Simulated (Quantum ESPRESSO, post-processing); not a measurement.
# 1T-CdCl2, 1 layer: a series in biaxial strain, part 6 of 6

Aim: how the results for 1T-CdCl2, 1 layer change with biaxial strain.

Quantum ESPRESSO 7.5; plane-wave DFT, PBE, GBRV ultrasoft pseudopotentials.

So far. Step 9 (Relaxation with pw.x, 3 %): The relaxation lowers the energy by 6 meV an atom.

## 11. Relaxing the ions, 4 %

Input file m8.relax.in:

```
&control
  prefix = 'm8.relax'
  outdir = './out'
  pseudo_dir = './pseudo'
  nstep = 40
  forc_conv_thr = 0.0003
  calculation = 'relax'
  tstress = .true.
/
&system
  ibrav = 0
  nat = 3
  ntyp = 2
  ecutwfc = 50
  ecutrho = 250
  occupations = 'smearing'
  smearing = 'fd'
  degauss = 0.002
/
&electrons
  conv_thr = 1e-09
  mixing_beta = 0.4
  electron_maxstep = 120
  mixing_mode = 'plain'
/
&ions
/
ATOMIC_SPECIES
  Cl  35.4500  cl_pbe_v1.4.uspp.F.UPF
  Cd  112.4140  cd_pbe_v1.uspp.F.UPF
CELL_PARAMETERS angstrom
  4.05080473200000 0.00000000000000 0.00000000000000
  -2.02540236600000 3.50809980352000 0.00000000000000
  0.00000000000000 0.00000000000000 16.78885438200000
ATOMIC_POSITIONS crystal
  Cl  0.666666666700 0.333333333300 0.413830310600
  Cd  0.000000000000 0.000000000000 0.500000000000
  Cl  0.333333333300 0.666666666700 0.586169689400
K_POINTS automatic
  12 12 1 0 0 0
```

The run is started by

```console
$ OMP_NUM_THREADS=1 mpirun -n 4 pw.x -nk 4 -in m8.relax.in > m8.relax.out
```

Output:

```text
[banner, memory and clock lines left out]
Program PWSCF v.7.5 starts
[...]
Message from routine setup:
[...]
number of electrons       =        26.00
     number of Kohn-Sham states=           17
     kinetic-energy cutoff     =      50.0000  Ry
     charge density cutoff     =     250.0000  Ry
[...]
number of k points=    19  Fermi-Dirac smearing, width (Ry)=  0.0020
[...]
Dense  grid:   107529 G-vectors     FFT dimensions: (  40,  40, 160)
[...]
negative rho (up, down):  5.284E-02 0.000E+00
     Starting wfcs are   17 randomized atomic wfcs
[...]
negative rho (up, down):  5.214E-02 0.000E+00
[...]
estimated scf accuracy    <       0.05658264 Ry
[...]
negative rho (up, down):  5.164E-02 0.000E+00
[...]
estimated scf accuracy    <       0.00785390 Ry
[...]
negative rho (up, down):  5.113E-02 0.000E+00
[...]
estimated scf accuracy    <       0.00213400 Ry
[...]
negative rho (up, down):  5.108E-02 0.000E+00
[...]
estimated scf accuracy    <       0.00014280 Ry
[...]
negative rho (up, down):  5.106E-02 0.000E+00
[...]
estimated scf accuracy    <       0.00003462 Ry
[...]
negative rho (up, down):  5.107E-02 0.000E+00
[...]
estimated scf accuracy    <       0.00000367 Ry
[...]
negative rho (up, down):  5.107E-02 0.000E+00
[...]
estimated scf accuracy    <       0.00000009 Ry
[...]
negative rho (up, down):  5.106E-02 0.000E+00
[...]
estimated scf accuracy    <       0.00000008 Ry
[...]
negative rho (up, down):  5.106E-02 0.000E+00
[...]
estimated scf accuracy    <          3.5E-09 Ry
[...]
negative rho (up, down):  5.106E-02 0.000E+00
[...]
the Fermi energy is    -3.5138 ev
!    total energy              =    -181.54371730 Ry
     estimated scf accuracy    <          3.0E-10 Ry
     smearing contrib. (-TS)   =       0.00000000 Ry
     internal energy E=F+TS    =    -181.54371730 Ry
[...]
one-electron contribution =    -549.05305094 Ry
     hartree contribution      =     283.99012105 Ry
     xc contribution           =     -58.20513300 Ry
     ewald contribution        =     141.72434559 Ry
     convergence has been achieved in  10 iterations
     negative rho (up, down):  5.106E-02 0.000E+00
[...]
Total force =     0.020439     Total SCF correction =     0.000007
[...]
negative rho (up, down):  5.106E-02 0.000E+00
[...]
negative rho (up, down):  5.115E-02 0.000E+00
[...]
negative rho (up, down):  5.115E-02 0.000E+00
[...]
estimated scf accuracy    <       0.00000662 Ry
[...]
negative rho (up, down):  5.116E-02 0.000E+00
[...]
estimated scf accuracy    <       0.00000059 Ry
[...]
negative rho (up, down):  5.117E-02 0.000E+00
[...]
estimated scf accuracy    <       0.00000016 Ry
[...]
negative rho (up, down):  5.117E-02 0.000E+00
[...]
estimated scf accuracy    <          9.0E-09 Ry
[...]
negative rho (up, down):  5.117E-02 0.000E+00
[...]
estimated scf accuracy    <          1.1E-09 Ry
[...]
negative rho (up, down):  5.117E-02 0.000E+00
[...]
the Fermi energy is    -3.5014 ev
!    total energy              =    -181.54411616 Ry
     estimated scf accuracy    <          1.2E-10 Ry
     smearing contrib. (-TS)   =       0.00000000 Ry
     internal energy E=F+TS    =    -181.54411616 Ry
[...]
one-electron contribution =    -550.28298025 Ry
     hartree contribution      =     284.60895141 Ry
     xc contribution           =     -58.20917740 Ry
     ewald contribution        =     142.33909009 Ry
     convergence has been achieved in   6 iterations
     negative rho (up, down):  5.117E-02 0.000E+00
[...]
Total force =     0.018581     Total SCF correction =     0.000017
[...]
negative rho (up, down):  5.117E-02 0.000E+00
[...]
WARNING: bfgs curvature condition failed, Theta= 0.880
[...]
negative rho (up, down):  5.130E-02 0.000E+00
[...]
negative rho (up, down):  5.131E-02 0.000E+00
[...]
estimated scf accuracy    <       0.00000793 Ry
[...]
negative rho (up, down):  5.131E-02 0.000E+00
[...]
estimated scf accuracy    <       0.00000071 Ry
[...]
negative rho (up, down):  5.132E-02 0.000E+00
[...]
estimated scf accuracy    <       0.00000019 Ry
[...]
negative rho (up, down):  5.133E-02 0.000E+00
[...]
estimated scf accuracy    <       0.00000001 Ry
[...]
negative rho (up, down):  5.133E-02 0.000E+00
[...]
estimated scf accuracy    <          1.4E-09 Ry
[...]
negative rho (up, down):  5.133E-02 0.000E+00
[...]
estimated scf accuracy    <          1.5E-10 Ry
[...]
negative rho (up, down):  5.133E-02 0.000E+00
[...]
the Fermi energy is    -3.4877 ev
!    total energy              =    -181.54451061 Ry
     estimated scf accuracy    <          2.8E-11 Ry
     smearing contrib. (-TS)   =       0.00000000 Ry
     internal energy E=F+TS    =    -181.54451061 Ry
[...]
one-electron contribution =    -551.63513038 Ry
     hartree contribution      =     285.28922585 Ry
     xc contribution           =     -58.21366059 Ry
     ewald contribution        =     143.01505452 Ry
     convergence has been achieved in   7 iterations
     negative rho (up, down):  5.133E-02 0.000E+00
[...]
Total force =     0.016503     Total SCF correction =     0.000012
[...]
negative rho (up, down):  5.133E-02 0.000E+00
[...]
negative rho (up, down):  5.125E-02 0.000E+00
[...]
negative rho (up, down):  5.125E-02 0.000E+00
[...]
estimated scf accuracy    <       0.00001772 Ry
[...]
negative rho (up, down):  5.125E-02 0.000E+00
[...]
estimated scf accuracy    <       0.00000159 Ry
[...]
negative rho (up, down):  5.127E-02 0.000E+00
[...]
estimated scf accuracy    <       0.00000044 Ry
[...]
negative rho (up, down):  5.127E-02 0.000E+00
[...]
estimated scf accuracy    <       0.00000003 Ry
[...]
negative rho (up, down):  5.127E-02 0.000E+00
[...]
estimated scf accuracy    <          3.2E-09 Ry
[...]
negative rho (up, down):  5.127E-02 0.000E+00
[...]
estimated scf accuracy    <          1.6E-10 Ry
[...]
negative rho (up, down):  5.127E-02 0.000E+00
[...]
the Fermi energy is    -3.4670 ev
!    total energy              =    -181.54501396 Ry
     estimated scf accuracy    <          1.8E-11 Ry
     smearing contrib. (-TS)   =       0.00000000 Ry
     internal energy E=F+TS    =    -181.54501396 Ry
[...]
one-electron contribution =    -553.66213755 Ry
     hartree contribution      =     286.30910846 Ry
     xc contribution           =     -58.22043865 Ry
     ewald contribution        =     144.02845378 Ry
     convergence has been achieved in   7 iterations
     negative rho (up, down):  5.127E-02 0.000E+00
[...]
Total force =     0.013339     Total SCF correction =     0.000010
[...]
negative rho (up, down):  5.127E-02 0.000E+00
[...]
negative rho (up, down):  5.131E-02 0.000E+00
[...]
negative rho (up, down):  5.131E-02 0.000E+00
[...]
estimated scf accuracy    <       0.00003968 Ry
[...]
negative rho (up, down):  5.132E-02 0.000E+00
[...]
estimated scf accuracy    <       0.00000355 Ry
[...]
negative rho (up, down):  5.134E-02 0.000E+00
[...]
estimated scf accuracy    <       0.00000102 Ry
[...]
negative rho (up, down):  5.134E-02 0.000E+00
[...]
estimated scf accuracy    <       0.00000006 Ry
[...]
negative rho (up, down):  5.134E-02 0.000E+00
[...]
estimated scf accuracy    <          8.4E-09 Ry
[...]
negative rho (up, down):  5.134E-02 0.000E+00
[...]
estimated scf accuracy    <          6.6E-10 Ry
[...]
negative rho (up, down):  5.134E-02 0.000E+00
[...]
the Fermi energy is    -3.4357 ev
!    total energy              =    -181.54556668 Ry
     estimated scf accuracy    <          4.3E-11 Ry
     smearing contrib. (-TS)   =       0.00000000 Ry
     internal energy E=F+TS    =    -181.54556668 Ry
[...]
one-electron contribution =    -556.69921672 Ry
     hartree contribution      =     287.83718352 Ry
     xc contribution           =     -58.23070317 Ry
     ewald contribution        =     145.54716969 Ry
     convergence has been achieved in   7 iterations
     negative rho (up, down):  5.134E-02 0.000E+00
[...]
Total force =     0.008491     Total SCF correction =     0.000016
[...]
negative rho (up, down):  5.134E-02 0.000E+00
[...]
negative rho (up, down):  5.142E-02 0.000E+00
[...]
negative rho (up, down):  5.141E-02 0.000E+00
[...]
estimated scf accuracy    <       0.00008494 Ry
[...]
negative rho (up, down):  5.142E-02 0.000E+00
[...]
estimated scf accuracy    <       0.00000787 Ry
[...]
negative rho (up, down):  5.144E-02 0.000E+00
[...]
estimated scf accuracy    <       0.00000213 Ry
[...]
negative rho (up, down):  5.144E-02 0.000E+00
[...]
estimated scf accuracy    <       0.00000011 Ry
[...]
negative rho (up, down):  5.144E-02 0.000E+00
[...]
estimated scf accuracy    <       0.00000001 Ry
[...]
negative rho (up, down):  5.144E-02 0.000E+00
[...]
estimated scf accuracy    <          1.1E-09 Ry
[...]
negative rho (up, down):  5.144E-02 0.000E+00
[...]
estimated scf accuracy    <          8.2E-11 Ry
[...]
negative rho (up, down):  5.144E-02 0.000E+00
[...]
the Fermi energy is    -3.3880 ev
!    total energy              =    -181.54592969 Ry
     estimated scf accuracy    <          9.4E-12 Ry
     smearing contrib. (-TS)   =       0.00000000 Ry
     internal energy E=F+TS    =    -181.54592969 Ry
[...]
one-electron contribution =    -561.24619592 Ry
     hartree contribution      =     290.12497702 Ry
     xc contribution           =     -58.24631862 Ry
     ewald contribution        =     147.82160784 Ry
     convergence has been achieved in   8 iterations
     negative rho (up, down):  5.144E-02 0.000E+00
[...]
Total force =     0.001033     Total SCF correction =     0.000005
[...]
negative rho (up, down):  5.144E-02 0.000E+00
[...]
negative rho (up, down):  5.151E-02 0.000E+00
[...]
negative rho (up, down):  5.151E-02 0.000E+00
[...]
estimated scf accuracy    <       0.00000156 Ry
[...]
negative rho (up, down):  5.152E-02 0.000E+00
[...]
estimated scf accuracy    <       0.00000015 Ry
[...]
negative rho (up, down):  5.153E-02 0.000E+00
[...]
estimated scf accuracy    <       0.00000004 Ry
[...]
negative rho (up, down):  5.153E-02 0.000E+00
[...]
estimated scf accuracy    <          1.9E-09 Ry
[...]
negative rho (up, down):  5.153E-02 0.000E+00
[...]
estimated scf accuracy    <          2.4E-10 Ry
[...]
negative rho (up, down):  5.153E-02 0.000E+00
[...]
the Fermi energy is    -3.3821 ev
!    total energy              =    -181.54593503 Ry
     estimated scf accuracy    <          2.1E-11 Ry
     smearing contrib. (-TS)   =       0.00000000 Ry
     internal energy E=F+TS    =    -181.54593503 Ry
[...]
one-electron contribution =    -561.87494619 Ry
     hartree contribution      =     290.44133126 Ry
     xc contribution           =     -58.24850519 Ry
     ewald contribution        =     148.13618509 Ry
     convergence has been achieved in   6 iterations
     negative rho (up, down):  5.153E-02 0.000E+00
[...]
Total force =     0.000019     Total SCF correction =     0.000003
[...]
negative rho (up, down):  5.153E-02 0.000E+00
[...]
```

The job ended after 2.3 min (4 MPI ranks of Arm Neoverse V1, shared host; peak memory 0.72 GiB).

Step by step:

| step | energy less that of the first step (eV) | largest force (eV/Å) |
| --- | --- | --- |
| 1 | 0.0000 | 0.3716 |
| 2 | -0.0054 | 0.3378 |
| 3 | -0.0108 | 0.3000 |
| 4 | -0.0176 | 0.2425 |
| 5 | -0.0252 | 0.1544 |
| 6 | -0.0301 | 0.0188 |
| 7 | -0.0302 | 0.0003 |

The atoms that moved most (Å):

| atom | dx | dy | dz | length |
| --- | --- | --- | --- | --- |
| Cl3 | 0.000 | 0.000 | -0.080 | 0.080 |
| Cl1 | 0.000 | 0.000 | 0.080 | 0.080 |

The relaxed structure:

```cif
data_structure
_symmetry_space_group_name_H-M 'P 1'
_symmetry_Int_Tables_number 1
_cell_length_a 4.0508
_cell_length_b 4.0508
_cell_length_c 16.7889
_cell_angle_alpha 90.000
_cell_angle_beta 90.000
_cell_angle_gamma 120.000
_cell_volume 238.58
loop_
_atom_site_label
_atom_site_type_symbol
_atom_site_fract_x
_atom_site_fract_y
_atom_site_fract_z
_atom_site_occupancy
Cl1 Cl 0.66667 0.33333 0.41859 1
Cd2 Cd 0.00000 0.00000 0.50000 1
Cl3 Cl 0.33333 0.66667 0.58141 1
```

The relaxation lowers the energy by 10 meV an atom.

Numbers from this step:

| Property | Result |
| --- | --- |
| free energy | -2470.0583 eV |
| Fermi energy | -3.382 eV |

## 12. SCF with pw.x, 4 %

Input file m8.scf.in:

```
&control
  prefix = 'm8.scf'
  outdir = './out'
  pseudo_dir = './pseudo'
  calculation = 'scf'
  tprnfor = .true.
/
&system
  ibrav = 0
  nat = 3
  ntyp = 2
  ecutwfc = 40
  ecutrho = 200
  occupations = 'smearing'
  smearing = 'fd'
  degauss = 0.002
  nbnd = 17
/
&electrons
  conv_thr = 1e-09
  mixing_beta = 0.4
  electron_maxstep = 120
  mixing_mode = 'plain'
/
ATOMIC_SPECIES
  Cl  35.4500  cl_pbe_v1.4.uspp.F.UPF
  Cd  112.4140  cd_pbe_v1.uspp.F.UPF
CELL_PARAMETERS angstrom
  4.05080473200000 0.00000000000000 0.00000000000000
  -2.02540236600000 3.50809980352000 0.00000000000000
  0.00000000000000 0.00000000000000 16.78885438200000
ATOMIC_POSITIONS crystal
  Cl  0.666666666700 0.333333333300 0.418591364200
  Cd  0.000000000000 0.000000000000 0.500000000000
  Cl  0.333333333300 0.666666666700 0.581408635800
K_POINTS automatic
  12 12 1 0 0 0
```

The run is started by

```console
$ OMP_NUM_THREADS=1 mpirun -n 4 pw.x -nk 4 -in m8.scf.in > m8.scf.out
```

Output:

```text
[banner, memory and clock lines left out]
Program PWSCF v.7.5 starts
[...]
Message from routine setup:
[...]
number of electrons       =        26.00
     number of Kohn-Sham states=           17
     kinetic-energy cutoff     =      40.0000  Ry
     charge density cutoff     =     200.0000  Ry
[...]
number of k points=    19  Fermi-Dirac smearing, width (Ry)=  0.0020
[...]
Dense  grid:    76931 G-vectors     FFT dimensions: (  36,  36, 144)
[...]
negative rho (up, down):  5.288E-02 0.000E+00
     Starting wfcs are   17 randomized atomic wfcs
[...]
negative rho (up, down):  5.228E-02 0.000E+00
[...]
estimated scf accuracy    <       0.05531230 Ry
[...]
negative rho (up, down):  5.184E-02 0.000E+00
[...]
estimated scf accuracy    <       0.00719551 Ry
[...]
negative rho (up, down):  5.135E-02 0.000E+00
[...]
estimated scf accuracy    <       0.00196856 Ry
[...]
negative rho (up, down):  5.130E-02 0.000E+00
[...]
estimated scf accuracy    <       0.00010878 Ry
[...]
negative rho (up, down):  5.129E-02 0.000E+00
[...]
estimated scf accuracy    <       0.00002188 Ry
[...]
negative rho (up, down):  5.129E-02 0.000E+00
[...]
estimated scf accuracy    <       0.00000387 Ry
[...]
negative rho (up, down):  5.128E-02 0.000E+00
[...]
estimated scf accuracy    <       0.00000005 Ry
[...]
negative rho (up, down):  5.127E-02 0.000E+00
[...]
estimated scf accuracy    <       0.00000007 Ry
[...]
negative rho (up, down):  5.127E-02 0.000E+00
[...]
estimated scf accuracy    <       0.00000002 Ry
[...]
negative rho (up, down):  5.127E-02 0.000E+00
[...]
estimated scf accuracy    <          2.3E-09 Ry
[...]
negative rho (up, down):  5.127E-02 0.000E+00
[...]
the Fermi energy is    -3.3807 ev
!    total energy              =    -181.54494379 Ry
     estimated scf accuracy    <          3.6E-11 Ry
     smearing contrib. (-TS)   =       0.00000000 Ry
     internal energy E=F+TS    =    -181.54494379 Ry
[...]
one-electron contribution =    -561.87326288 Ry
     hartree contribution      =     290.44063534 Ry
     xc contribution           =     -58.24850128 Ry
     ewald contribution        =     148.13618502 Ry
     convergence has been achieved in  11 iterations
     negative rho (up, down):  5.127E-02 0.000E+00
[...]
Total force =     0.000081     Total SCF correction =     0.000005
[...]
```

Run time: 16 s. Hardware: 4 MPI ranks; peak memory 0.41 GiB; 64 s of CPU time.

Read from the output:

| Item | Value |
| --- | --- |
| free energy | -2470.0448 eV |
| Fermi energy | -3.381 eV |
| valence top, on the run's zero | -4.650 eV |
| conduction bottom, on the run's zero | -0.9910 eV |
| gap by band count | 3.659 eV |

## 13. The series side by side

The series in one table, energies over the lowest:

| biaxial strain | energy (eV) | gap along the path (eV) | upper vacuum level over the valence top of the mesh (eV) | lower vacuum level over that top (eV) |
| --- | --- | --- | --- | --- |
| -4 % | 0.0651 | 3.926 | 7.867 | 7.867 |
| -3 % | 0.0382 | 3.925 | 7.912 | 7.912 |
| -2 % | 0.0186 | 3.915 | 7.953 | 7.953 |
| -1 % | 0.0059 | 3.898 | 7.992 | 7.992 |
| 0 % | 0.0000 | 3.875 | 8.028 | 8.028 |
| 1 % | 0.0004 | 3.845 | 8.061 | 8.061 |
| 2 % | 0.0069 | 3.804 | 8.085 | 8.085 |
| 3 % | 0.0191 | 3.736 | 8.085 | 8.085 |
| 4 % | 0.0368 | 3.659 | 8.078 | 8.078 |

## 14. By hand

A parabola through the energies within ±2 % has E = 31.79 eV × ε² -0.290 eV × ε; for the curvature, over A = 13.139 Å² this is 31.79 × 1/13.139 × 16.02 = 39 N/m.

## 15. Outcome

```json
{"C11 + C12": "39 N/m", "gap along the path, at -4 % and at 4 %": "3.93, 3.66 eV", "upper vacuum level over the valence top of the mesh, at -4 % and at 4 %": "7.87, 8.08 eV", "lower vacuum level over that top, at -4 % and at 4 %": "7.87, 8.08 eV"}
```

What this shows: The series holds 9 members; C11 + C12: 39 N/m (PBE, GBRV ultrasoft). The energy is lowest at +0.5 % strain. From -4 % to 4 % the gap along the path falls from 3.93 to 3.66 eV. From -4 % to 4 % the upper vacuum level over the valence top of the mesh goes from 7.87 to 8.08 eV by way of 8.09 at 3 %. From -4 % to 4 % the lower vacuum level over that top goes from 7.87 to 8.08 eV by way of 8.09 at 3 %. Semilocal gaps are too small; the 1×1 cell can't ripple over many cells under compression as a free sheet would. No spin-orbit coupling.

[Logs are printed without paths, hosts, clocks, repeated set-up lines and the standing remarks that a program may print on its own settings, such as how far it seeks lower states.]

[Hosts, paths, dates, database ids (printed as entryN), source tags and the programs' standing remarks are cut or masked in the printed files.]

[Maps of the electrostatic potential energy from the unnamed code leave out the sawtooth potential of an applied field or a dipole correction, so their vacuum need not be flat; planar profiles and work functions include it.]
